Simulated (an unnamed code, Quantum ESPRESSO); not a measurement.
# STM maps of graphene, 3×3 cell, one C replaced by B, part 5 of 5

Wanted: constant-height and constant-current maps of graphene, 3×3 cell, one C replaced by B.

Quantum ESPRESSO 7.5; plane-wave DFT, PBE, GBRV ultrasoft pseudopotentials; geometry and cross-check by the unnamed code with PAW datasets.

So far. Step 2 (Relaxation with the unnamed code): The relaxation lowers the energy by 17 meV an atom. Step 4 (Potential by pp.x): The vacuum is flat to 0.1 meV/Å, so its level is well defined. Inside the slab the curve depends on the local part of the pseudopotentials; only the vacuum level has a meaning of its own.

**10. SCF with pw.x, with K_POINTS = [5, 5, 1]**

A sensitivity test on the input.

Level of this step: plane-wave DFT, PBE, GBRV ultrasoft pseudopotentials (Quantum ESPRESSO 7.5).

The input, scf.w0.in:

```
&control
  prefix = 'scf.w0'
  outdir = './out'
  pseudo_dir = './pseudo'
  calculation = 'scf'
  tprnfor = .true.
/
&system
  ibrav = 0
  nat = 18
  ntyp = 2
  ecutwfc = 40
  ecutrho = 200
  occupations = 'smearing'
  smearing = 'gaussian'
  degauss = 0.01
  nspin = 2
  starting_magnetization(1) = 0.17
/
&electrons
  conv_thr = 1e-07
  mixing_beta = 0.4
  electron_maxstep = 120
  mixing_mode = 'local-TF'
/
ATOMIC_SPECIES
  B   10.8100  b_pbe_v1.4.uspp.F.UPF
  C   12.0110  c_pbe_v1.2.uspp.F.UPF
CELL_PARAMETERS angstrom
  7.40099999999502 0.00000000000000 0.00000000000000
  -3.70049999999751 6.40945401340432 0.00000000000000
  0.00000000000000 0.00000000000000 15.00000000000000
ATOMIC_POSITIONS crystal
  B   0.222222222222 0.111111111111 0.500000000000
  C   0.220878583029 0.445364558749 0.500000000000
  C   0.220878583029 0.775514024280 0.500000000000
  C   0.557819309053 0.112454750304 0.500000000000
  C   0.557819309053 0.445364558749 0.500000000000
  C   0.555555555556 0.777777777778 0.500000000000
  C   0.887968774584 0.112454750304 0.500000000000
  C   0.888888888889 0.444444444444 0.500000000000
  C   0.887968774584 0.775514024280 0.500000000000
  C   0.106766707060 0.226566626273 0.500000000000
  C   0.111141561179 0.555570780590 0.500000000000
  C   0.106766707060 0.880200080787 0.500000000000
  C   0.453133252546 0.226566626273 0.500000000000
  C   0.444296704726 0.555260076118 0.500000000000
  C   0.444296704726 0.889036628608 0.500000000000
  C   0.777762552744 0.222191772154 0.500000000000
  C   0.777762552744 0.555570780590 0.500000000000
  C   0.778073257215 0.889036628608 0.500000000000
K_POINTS automatic
  5 5 1 0 0 0
```

Launch:

```console
$ OMP_NUM_THREADS=1 mpirun -n 4 pw.x -nk 2 -in scf.w0.in > scf.w0.out
```

What it wrote:

```text
[banner, memory and clock lines left out]
Program PWSCF v.7.5 starts
[citation notice left out]

[...]
Message from routine setup:
[...]
bravais-lattice index     =            0
     lattice parameter (alat)  =      13.9859  a.u.
     unit-cell volume          =    4801.7473 (a.u.)^3
     number of atoms/cell      =           18
     number of atomic types    =            2
     number of electrons       =        71.00
     number of Kohn-Sham states=           43
     kinetic-energy cutoff     =      40.0000  Ry
     charge density cutoff     =     200.0000  Ry
     scf convergence threshold =      1.0E-07
     mixing beta               =       0.4000
     number of iterations used =            8  local-TF  mixing
     Exchange-correlation= SLA  PW   PBE  PBE
                           (   1   4   3   4   0   0   0)

[...]
PseudoPot. # 1 for B  read from file:
     ./pseudo/b_pbe_v1.4.uspp.F.UPF
     Pseudo is Ultrasoft + core correction, Zval =  3.0
     Generated by new atomic code, or converted to UPF format
     Using radial grid of  781 points,  4 beta functions with:
                l(1) =   0
                l(2) =   0
                l(3) =   1
                l(4) =   1
     Q(r) pseudized with  8 coefficients,  rinner =    1.100   1.100   1.100

     PseudoPot. # 2 for C  read from file:
     ./pseudo/c_pbe_v1.2.uspp.F.UPF
     Pseudo is Ultrasoft + core correction, Zval =  4.0
     Generated by new atomic code, or converted to UPF format
     Using radial grid of  721 points,  4 beta functions with:
                l(1) =   0
                l(2) =   0
                l(3) =   1
                l(4) =   1
     Q(r) pseudized with  8 coefficients,  rinner =    1.100   1.100   1.100

     atomic species   valence    mass     pseudopotential
     B                 3.00    10.81000     B ( 1.00)
     C                 4.00    12.01100     C ( 1.00)

     Starting magnetic structure
     atomic species   magnetization
     B               0.170
     C               0.000

     12 Sym. Ops. (no inversion) found ( 8 have fractional translation)

[...]
number of k points=     5  Gaussian smearing, width (Ry)=  0.0100
[...]
Dense  grid:   229543 G-vectors     FFT dimensions: (  72,  72, 128)

     Smooth grid:   164035 G-vectors     FFT dimensions: (  60,  60, 120)

     Generating pointlists ...
     new r_m :   0.0825 (alat units)  1.1537 (a.u.) for type    1
     new r_m :   0.0782 (alat units)  1.0935 (a.u.) for type    2

     Initial potential from superposition of free atoms

     starting charge      70.9990, renormalised to      71.0000

     negative rho (up, down):  1.179E-03 1.187E-03
     Starting wfcs are   72 randomized atomic wfcs

     Self-consistent Calculation

     iteration #  1     ecut=    40.00 Ry     beta= 0.40
     Davidson diagonalization with overlap
     ethr =  1.00E-02,  avg # of iterations =  2.0

     negative rho (up, down):  5.776E-07 5.801E-07

     total energy              =    -202.14731796 Ry
     estimated scf accuracy    <       2.01996865 Ry

     total magnetization       =     0.08 Bohr mag/cell
     absolute magnetization    =     0.13 Bohr mag/cell

     iteration #  2     ecut=    40.00 Ry     beta= 0.40
[...]
total energy              =    -201.51067019 Ry
     estimated scf accuracy    <       1.18142719 Ry

     total magnetization       =     0.06 Bohr mag/cell
     absolute magnetization    =     0.11 Bohr mag/cell

     iteration #  3     ecut=    40.00 Ry     beta= 0.40
[...]
total energy              =    -201.67501973 Ry
     estimated scf accuracy    <       0.10999586 Ry

     total magnetization       =     0.00 Bohr mag/cell
     absolute magnetization    =     0.03 Bohr mag/cell

     iteration #  4     ecut=    40.00 Ry     beta= 0.40
[...]
total energy              =    -201.63839756 Ry
     estimated scf accuracy    <       0.08438096 Ry

     total magnetization       =     0.01 Bohr mag/cell
     absolute magnetization    =     0.03 Bohr mag/cell

     iteration #  5     ecut=    40.00 Ry     beta= 0.40
[...]
total energy              =    -201.64178895 Ry
     estimated scf accuracy    <       0.02872256 Ry

     total magnetization       =    -0.00 Bohr mag/cell
     absolute magnetization    =     0.01 Bohr mag/cell

     iteration #  6     ecut=    40.00 Ry     beta= 0.40
[...]
negative rho (up, down):  3.867E-03 3.866E-03

[...]
total energy              =    -201.63799394 Ry
     estimated scf accuracy    <       0.02293537 Ry

     total magnetization       =    -0.01 Bohr mag/cell
     absolute magnetization    =     0.01 Bohr mag/cell

[...]
iteration # 13     ecut=    40.00 Ry     beta= 0.40
[...]
negative rho (up, down):  5.091E-04 5.092E-04

[...]
total energy              =    -201.63586832 Ry
     estimated scf accuracy    <       0.00000242 Ry

     total magnetization       =     0.00 Bohr mag/cell
     absolute magnetization    =     0.00 Bohr mag/cell

     iteration # 14     ecut=    40.00 Ry     beta= 0.40
[...]
negative rho (up, down):  4.394E-04 4.394E-04

[...]
total energy              =    -201.63586944 Ry
     estimated scf accuracy    <       0.00000062 Ry

     total magnetization       =     0.00 Bohr mag/cell
     absolute magnetization    =     0.00 Bohr mag/cell

     iteration # 15     ecut=    40.00 Ry     beta= 0.40
[...]
negative rho (up, down):  4.337E-04 4.337E-04

[...]
total energy              =    -201.63586940 Ry
     estimated scf accuracy    <       0.00000011 Ry

     total magnetization       =     0.00 Bohr mag/cell
     absolute magnetization    =     0.00 Bohr mag/cell

     iteration # 16     ecut=    40.00 Ry     beta= 0.40
[...]
negative rho (up, down):  4.397E-04 4.397E-04

     Magnetic moment per site  (integrated on atomic sphere of radius R)
     atom   1 (R=0.082)  charge=  1.0136  magn= -0.0000
     atom   2 (R=0.078)  charge=  1.6634  magn= -0.0000
     atom   3 (R=0.078)  charge=  1.6634  magn= -0.0000
     atom   4 (R=0.078)  charge=  1.6634  magn= -0.0000
     atom   5 (R=0.078)  charge=  1.6634  magn= -0.0000
     atom   6 (R=0.078)  charge=  1.6488  magn= -0.0000
     atom   7 (R=0.078)  charge=  1.6634  magn= -0.0000
     atom   8 (R=0.078)  charge=  1.6540  magn= -0.0000
     atom   9 (R=0.078)  charge=  1.6634  magn= -0.0000
     atom  10 (R=0.078)  charge=  1.6745  magn=  0.0000
     atom  11 (R=0.078)  charge=  1.6686  magn=  0.0000
     atom  12 (R=0.078)  charge=  1.6745  magn=  0.0000
     atom  13 (R=0.078)  charge=  1.6745  magn=  0.0000
     atom  14 (R=0.078)  charge=  1.6462  magn=  0.0000
     atom  15 (R=0.078)  charge=  1.6462  magn=  0.0000
     atom  16 (R=0.078)  charge=  1.6686  magn=  0.0000
     atom  17 (R=0.078)  charge=  1.6686  magn=  0.0000
     atom  18 (R=0.078)  charge=  1.6462  magn=  0.0000

[...]
End of self-consistent calculation

 ------ SPIN UP ------------

          k = 0.0000 0.0000 0.0000 ( 20475 PWs)   bands (ev):

   -21.0984 -18.7752 -18.7722 -18.7722 -18.4392 -18.4392 -16.9893 -14.3861
   -14.1489 -14.1489 -13.2313 -12.1676 -12.1676 -11.3526 -11.3526 -11.3302
   -10.7096 -10.7096  -9.2729  -9.1785  -7.6521  -7.6015  -7.6015  -7.4278
    -6.4817  -6.4696  -6.4696  -6.3794  -6.3794  -6.2684  -6.2684  -5.2067
    -4.0196  -4.0196  -1.7597  -1.6291  -1.6291  -0.9268   1.4609   2.3142
     2.6585   3.0486   3.1654

          k = 0.0000 0.2309 0.0000 ( 20486 PWs)   bands (ev):

   -21.0047 -19.5270 -19.0373 -18.6343 -17.9806 -17.8342 -16.6603 -15.2462
   -14.6836 -13.6532 -13.2866 -12.7127 -11.9900 -11.4919 -11.4293 -11.2390
   -10.1092  -9.8933  -9.1534  -8.5025  -8.0910  -7.9389  -7.8088  -7.3680
    -7.3386  -6.8291  -6.6468  -6.5186  -6.2951  -5.7013  -5.5400  -4.7136
    -4.4066  -4.2031  -2.7964  -2.3532  -0.6286  -0.2335   1.5834   1.6037
     2.3596   2.4401   2.6946

[...]
the Fermi energy is    -2.7795 ev

!    total energy              =    -201.63586949 Ry
     estimated scf accuracy    <       0.00000002 Ry
     smearing contrib. (-TS)   =      -0.00256605 Ry
     internal energy E=F+TS    =    -201.63330344 Ry

     The total energy is F=E-TS. E is the sum of the following terms:
     one-electron contribution =   -1374.75555577 Ry
     hartree contribution      =     700.21746197 Ry
     xc contribution           =     -64.93789868 Ry
     ewald contribution        =     537.84268904 Ry

     total magnetization       =     0.00 Bohr mag/cell
     absolute magnetization    =     0.00 Bohr mag/cell

     convergence has been achieved in  16 iterations

     negative rho (up, down):  4.397E-04 4.397E-04

     Forces acting on atoms (cartesian axes, Ry/au):

     atom    1 type  1   force =     0.00000000    0.00000000    0.00000000
     atom    2 type  2   force =     0.00114673    0.00108198   -0.00000000
     atom    3 type  2   force =     0.00151038    0.00045211    0.00000000
     atom    4 type  2   force =     0.00036365   -0.00153408    0.00000000
     atom    5 type  2   force =    -0.00114673    0.00108198   -0.00000000
     atom    6 type  2   force =     0.00000000    0.00000000    0.00000000
     atom    7 type  2   force =    -0.00036365   -0.00153408   -0.00000000
     atom    8 type  2   force =     0.00000000    0.00000000    0.00000000
     atom    9 type  2   force =    -0.00151038    0.00045211   -0.00000000
     atom   10 type  2   force =     0.00583432   -0.00336845    0.00000000
     atom   11 type  2   force =    -0.00211845   -0.00122309    0.00000000
     atom   12 type  2   force =     0.00000000    0.00673689   -0.00000000
     atom   13 type  2   force =    -0.00583432   -0.00336845   -0.00000000
     atom   14 type  2   force =    -0.00000000    0.00310021    0.00000000
     atom   15 type  2   force =     0.00268486   -0.00155011    0.00000000
     atom   16 type  2   force =    -0.00000000    0.00244617   -0.00000000
     atom   17 type  2   force =     0.00211845   -0.00122309    0.00000000
     atom   18 type  2   force =    -0.00268486   -0.00155011   -0.00000000

     Total force =     0.014066     Total SCF correction =     0.000158

[...]
```

Beside the run it was changed from:

| quantity | this run | unchanged run | difference |
| --- | --- | --- | --- |
| free energy (eV) | -2743.396 | -2743.394 | -0.0022 |
| SCF iterations | 16 | 15 |  |

The free energy moves by -0.12 meV an atom.

**11. Results**

| Quantity | Value |
| --- | --- |
| corrugation, -1 to 0 eV, current set at 2.5 Å | 1.17 Å |
| corrugation, -1 to 0 eV, current set at 3.5 Å | 1.31 Å |
| corrugation, 0 to 1 eV, current set at 2.5 Å | 1.30 Å |
| corrugation, -0.4 to 0.4 eV, current set at 2.5 Å | 1.31 Å |
| corrugation, -0.4 to 0.4 eV, current set at 3.5 Å | 1.34 Å |
| work function | 5.28 eV |

**Reading.** The largest range of heights, 1.34 Å, belongs to the window -0.4 to 0.4 eV. For filled states (-1 to 0 eV) the brightest point lies 0.0 Å, in the plane, from a top B atom, and the map's contrast (largest over least) is 34. For empty states (0 to 1 eV) the brightest point lies 0.0 Å, in the plane, from a top B atom, and the map's contrast (largest over least) is 37. A free electron at the Fermi level would decay with κ = 0.512 √5.28 = 1.18 1/Å; the first window decays with 1.67 1/Å, as deeper states and momentum along the surface both add to κ. Corrugations from the two codes differ by at most 0.11 Å; the cause was not traced. The images are Tersoff-Hamann maps for an s-wave tip at heights below those of a real microscope, with no tip-induced band bending.

[Logs are printed without paths, hosts, clocks, repeated set-up lines and the standing remarks that a program may print on its own settings, such as how far it seeks lower states.]

[Hosts, paths, dates, database ids (printed as entryN), source tags and the programs' standing remarks are cut or masked in the printed files.]

[Maps of the electrostatic potential energy from the unnamed code leave out the sawtooth potential of an applied field or a dipole correction, so their vacuum need not be flat; planar profiles and work functions include it.]
